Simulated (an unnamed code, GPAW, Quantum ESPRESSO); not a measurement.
# Cs2MgHgF6 (Mg on 50 % of the Hg sites, one arrangement): spectral function in the small cell's zone, part 3 of 8

How much of the parent's band structure survives the second element in Cs2MgHgF6 (Mg on 50 % of the Hg sites, one arrangement)? Spin–orbit coupling is left out of the bands unless a step names it.

unnamed code, Quantum ESPRESSO 7.5 and GPAW 26.7.0; DFT, PBE, plane-wave PAW, default files, scalar-relativistic (the session's first sound run).

So far, gap on the k-mesh (eV): step 3 (unfolding onto the small cell) 2.25.

The structure was built from a prototype and need not be the compound's stable phase.

## 4. With LDA

This step: DFT, LDA, plane-wave PAW, default files, scalar-relativistic (unnamed code).

The run is repeated with LDA on the same cell, to see how much the levels hang on the functional.

File input.yaml:

```yaml
crystal:
  lattice:
    - [4.4111535, -4.4111535, -4.4111535]
    - [-4.4111535, 4.4111535, -4.4111535]
    - [4.4111535, 4.4111535, 4.4111535]
  atoms:
    - { symbol: Hg, position: [0.5, 0.5, 0.5] }
    - { symbol: Mg, position: [0.0, 0.0, 0.5] }
    - { symbol: Mg, position: [0.0, 0.5, 0.0] }
    - { symbol: Hg, position: [0.5, 0.0, 0.0] }
    - { symbol: Cs, position: [0.5, 0.5, 0.0] }
    - { symbol: Cs, position: [0.0, 0.0, 0.0] }
    - { symbol: Cs, position: [0.0, 0.5, 0.5] }
    - { symbol: Cs, position: [0.5, 0.0, 0.5] }
    - { symbol: F, position: [0.7705245228, 0.7705245228, 0.5] }
    - { symbol: F, position: [0.2294754772, 0.2294754772, 0.5] }
    - { symbol: F, position: [0.2294754772, 0.7294754772, 0.0] }
    - { symbol: F, position: [0.7705245228, 0.2705245228, 0.0] }
    - { symbol: F, position: [0.5, 0.25, 0.25] }
    - { symbol: F, position: [0.0, 0.75, 0.25] }
    - { symbol: F, position: [0.0, 0.25, 0.75] }
    - { symbol: F, position: [0.5, 0.75, 0.75] }
    - { symbol: F, position: [0.2294754772, 0.5, 0.2294754772] }
    - { symbol: F, position: [0.7705245228, 0.0, 0.2705245228] }
    - { symbol: F, position: [0.7705245228, 0.5, 0.7705245228] }
    - { symbol: F, position: [0.2294754772, 0.0, 0.7294754772] }
kpoints:
  mp_grid: { grid: [4, 4, 4] }
scf:
  occupations: { method: fermi_dirac, width: 0.02 }
  n_extra_bands: 18
hamiltonian:
  xc: lda
  pseudopotentials: { kind: paw }
output:
  forces: true
  stress: true
  eigenstates:
    kpoints:
      - [0.0, 0.0, 0.0]
      - [-0.08333333, 0.08333333, 0.08333333]
      - [-0.16666667, 0.16666667, 0.16666667]
      - [-0.25, 0.25, 0.25]
      - [-0.33333333, 0.33333333, 0.33333333]
      - [-0.41666667, 0.41666667, 0.41666667]
      # [... 32 more points ...]
      - [-0.16666667, -0.16666667, 0.16666667]
      - [-0.08333333, -0.08333333, 0.08333333]
    e_range: [-7.0, 6.0]
    unfold: { supercell_matrix: [[1, -1, -1], [-1, 1, -1], [1, 1, 1]] }
```

Started as:

```
> dft run input.yaml --threads 4 --pin off --max-ram 14336MiB --backend cpu --events-out ev --progress --plain --runs-dir out
```

Numbers of over 12 decimals in the logs are rounded to 6 here.

The program printed:

```text
[...]
Crystal: 20 atoms, lattice volume = 343.334 Å³
Basis set: ecut = 420 eV, 6699 PW (Γ)
Bands: 108, of which v1, the nominal top of the filled ones, is band 90 counted from 1 (89 counted from 0)
Symmetry: 32 space group operations
[...]
k-points: 13 of 64
[...]
SCF iter   1: F=—  HF=-62411.919147 eV  |F-HF|=—  |Δ(HF+E_count)|=         —  Δρ=1.75e-2  dr2=7.70e-1  ethr=1.77e-3  ⟨swp⟩=6.1  Hψ=5444  notcnv=0  defer=52
[...]
SCF iter   9: F=-62411.691313 eV  HF=-62411.691313 eV  |F-HF|=1.01e-8  |Δ(HF+E_count)|=   7.08e-8  Δρ=2.88e-6  dr2=3.14e-8  ethr=5.56e-11  ⟨swp⟩=12.9  Hψ=7111  notcnv=0
SCF 1 converged in 9 iterations: F = -62411.691313 eV  dr2 = 3.14e-8
[...]
SCF converged after 9 iterations
Free energy (F): -62411.691313 eV
[...]
Internal energy: -62411.691313 eV  (E = F + TS)
E sigma→0 (E₀):  -62411.691313 eV
Fermi energy:    5.187432 eV
[...]
--- Forces (eV/Å), atoms counted from 1 ---
  atom   1  Hg     0.00000000    -0.00000000    -0.00000000
  atom   2  Mg     0.00000000    -0.00000000     0.00000000
  atom   3  Mg     0.00000000    -0.00000000     0.00000000
  atom   4  Hg     0.00000000    -0.00000000    -0.00000000
  atom   5  Cs     0.00000000    -0.00000000    -0.00000000
  atom   6  Cs     0.00000000    -0.00000000     0.00000000
  atom   7  Cs     0.00000000    -0.00000000     0.00000000
  atom   8  Cs     0.00000000    -0.00000000    -0.00000000
  atom   9  F      0.00000000     0.00000000     0.05929146
  atom  10  F     -0.00000000    -0.00000000    -0.05929146
  atom  11  F      0.00000000     0.00000000    -0.05929146
  atom  12  F     -0.00000000    -0.00000000     0.05929146
  atom  13  F      0.00000000    -0.00000000     0.00000000
  atom  14  F      0.00000000     0.00000000     0.00000000
  atom  15  F      0.00000000     0.00000000     0.00000000
  atom  16  F      0.00000000     0.00000000     0.00000000
  atom  17  F      0.05929146     0.00000000    -0.00000000
  atom  18  F     -0.05929146    -0.00000000    -0.00000000
  atom  19  F     -0.05929146    -0.00000000     0.00000000
  atom  20  F      0.05929146     0.00000000     0.00000000
  max |Σ_I F_I| component: 2.78e-17 eV/Å
--- Stress (GPa, compression-positive) ---
       -5.376974       0.000000       0.000000
        0.000000      -4.883952       0.000000
       -0.000000       0.000000      -5.376974
  P = ⅓ Tr σ = -5.2126 GPa (-52.126 kbar)
--- Band table (eV; the first three rows and the last of 13) ---
  k-point 0: bands = [... 86 lower, 3.5472, 3.6057, 3.6057, 4.1620, 6.2090, 8.5540, 11.5400, 11.6235, ... 14 higher]
  k-point 1: bands = [... 86 lower, 3.4852, 3.5501, 3.6330, 3.9637, 6.6128, 8.2415, 11.6459, 11.9201, ... 14 higher]
  k-point 2: bands = [... 86 lower, 3.4684, 3.4684, 3.6180, 3.6180, 7.4504, 7.4504, 11.6896, 11.6896, ... 14 higher]
  k-point 12: bands = [... 86 lower, 3.5495, 3.6131, 3.6131, 3.9192, 7.1311, 8.5551, 10.8830, 11.1296, ... 14 higher]
```

It took 39 s on 4 threads of Arm Neoverse V1, shared host; peak memory 1.4 GiB; 2.6 min of CPU time.

Numbers from this step:

* free energy: -62411.6913 eV
* Fermi energy: 5.187 eV
* pressure: -5.213 GPa
* gap on the k-mesh: 2.047 eV

A(k,E), total over k along the path and E. Zero: valence-band maximum.

Ten even steps from '_' (0.05 eV⁻¹) to '@' (4.97 eV⁻¹), each cell a mean:
```
____..______________________________________________________
__..__________________..______..____________________________
....____________________......______________________________
..________________________..________________________________
____________________________________________________________
____________________________________________________________
____________________________________________________________
____________......____________________........______........
::....::::::::::::::......::......::--------::::::----::::::
**++++++============++==++**++====++**##**++++====****++++==
####**====++**##%%##############%%%%@@@@@@%%##++==##@@@@%%%%
**%%@@@@@@@@%%++++**%%%%##**##########****%%@@@@@@##**##**++
++++**%%%%%%%%########**++++++####**======++**##%%++==++####
++++==----::::====--====++++**++==--........::::::::....::==
++++====--------------==++++==::..............::--::....::--
....::::----::....::::::..::::::..............::--::........
......::::....................::::..........::::::::........
----========--::::------------============------======----::
====------==++++++++================------======------==++++
************++++******##********++++========++****++======++
**++==----==++####**++++****++**++++--::::==++==----::--**##
..::::......::::::::::::......::--==++++++++--::..--++**--::
```
Columns: k along the path (Å⁻¹) from 0 to 5.38 (not evenly spaced); rows upwards: E (eV) from -5.67 to 3.20.

Peaks of A(k,E) at the labelled points: for each region the eleven nearest the zero at most, each over 6 % of that point's highest, and the highest may be left out; weight and spread sum the levels within three half widths or 0.3 eV, so near peaks share levels. Peaks of the spectral function:

| point | weight on | E (eV) | A (1/eV) | weight near the peak | rms spread of levels (eV) |
| --- | --- | --- | --- | --- | --- |
| Γ | total | -4.91 | 4.544 | 3.539 | 0.166 |
| Γ | total | -4.17 | 2.73 | 2.382 | 0.31 |
| Γ | total | -2.61 | 3.51 | 3.684 | 0.293 |
| Γ | total | -2.05 | 3.747 | 3.785 | 0.339 |
| Γ | total | -1.19 | 4.217 | 4.245 | 0.276 |
| Γ | total | -0.85 | 3.349 | 4.96 | 0.315 |
| Γ | total | -0.61 | 3.412 | 4.065 | 0.267 |
| Γ | total | 2.05 | 1.367 | 0.823 | 0 |
| X | total | -4.75 | 3.74 | 3.085 | 0.178 |
| X | total | -3.83 | 2.791 | 1.525 | 0.034 |
| X | total | -2.85 | 2.926 | 1.572 | 0 |
| X | total | -1.57 | 5.488 | 5.68 | 0.236 |
| X | total | -0.57 | 2.805 | 2.312 | 0.27 |
| M | total | -5.09 | 4.24 | 3.5 | 0.177 |
| M | total | -4.37 | 2.808 | 3 | 0.247 |
| M | total | -2.59 | 2.411 | 2 | 0.255 |
| M | total | -1.89 | 4.07 | 3 | 0.196 |
| M | total | -1.09 | 4.805 | 4 | 0.192 |
| M | total | -0.01 | 1.173 | 0.5 | 0 |
| R | total | -4.63 | 2.442 | 1.915 | 0.191 |
| R | total | -3.83 | 2.582 | 1.475 | 0.037 |
| R | total | -2.85 | 1.008 | 0.428 | 0 |
| R | total | -1.61 | 2.814 | 4.32 | 0.303 |
| R | total | -1.05 | 5.627 | 6.408 | 0.353 |
| R | total | -0.59 | 3.802 | 5.688 | 0.298 |

Edge weights, by row:

| state (among the solved points) | E (eV) | k1 | k2 | k3 | weight |
| --- | --- | --- | --- | --- | --- |
| valence top | 0 | 0 | 0.5 | 0.5 | 0.5 |
| valence top | 0 | 0.5 | 0.5 | 0 | 0.5 |
| conduction bottom | 2.047 | 0 | 0 | 0 | 0.823 |
| conduction bottom | 2.047 | 0.5 | 0 | 0.5 | 0.177 |

Levels are drawn here with a half width of 0.2 eV, so heights of A(k,E) don't compare between steps with other widths.

Side by side:

| quantity | this run | base run | difference |
| --- | --- | --- | --- |
| gap on the k-mesh (eV) | 2.0471 | 2.2460 | -0.199 |

The two runs differ clearly in the gap on the k-mesh: 2.05 eV against 2.25 eV.

At this level the gap is 2.05 eV on the k-mesh of the self-consistent run, which can miss the band edges. At -5.2 GPa the cell is away from the equilibrium volume of this level: left free, it would shrink.

(Continued in part 4 of 8.)

[Logs are printed without paths, hosts, clocks, repeated set-up lines and the standing remarks that a program may print on its own settings, such as how far it seeks lower states.]

[Hosts, paths, dates, database ids (printed as entryN), source tags and the programs' standing remarks are cut or masked in the printed files.]

[Maps of the electrostatic potential energy from the unnamed code leave out the sawtooth potential of an applied field or a dipole correction, so their vacuum need not be flat; work functions include it.]
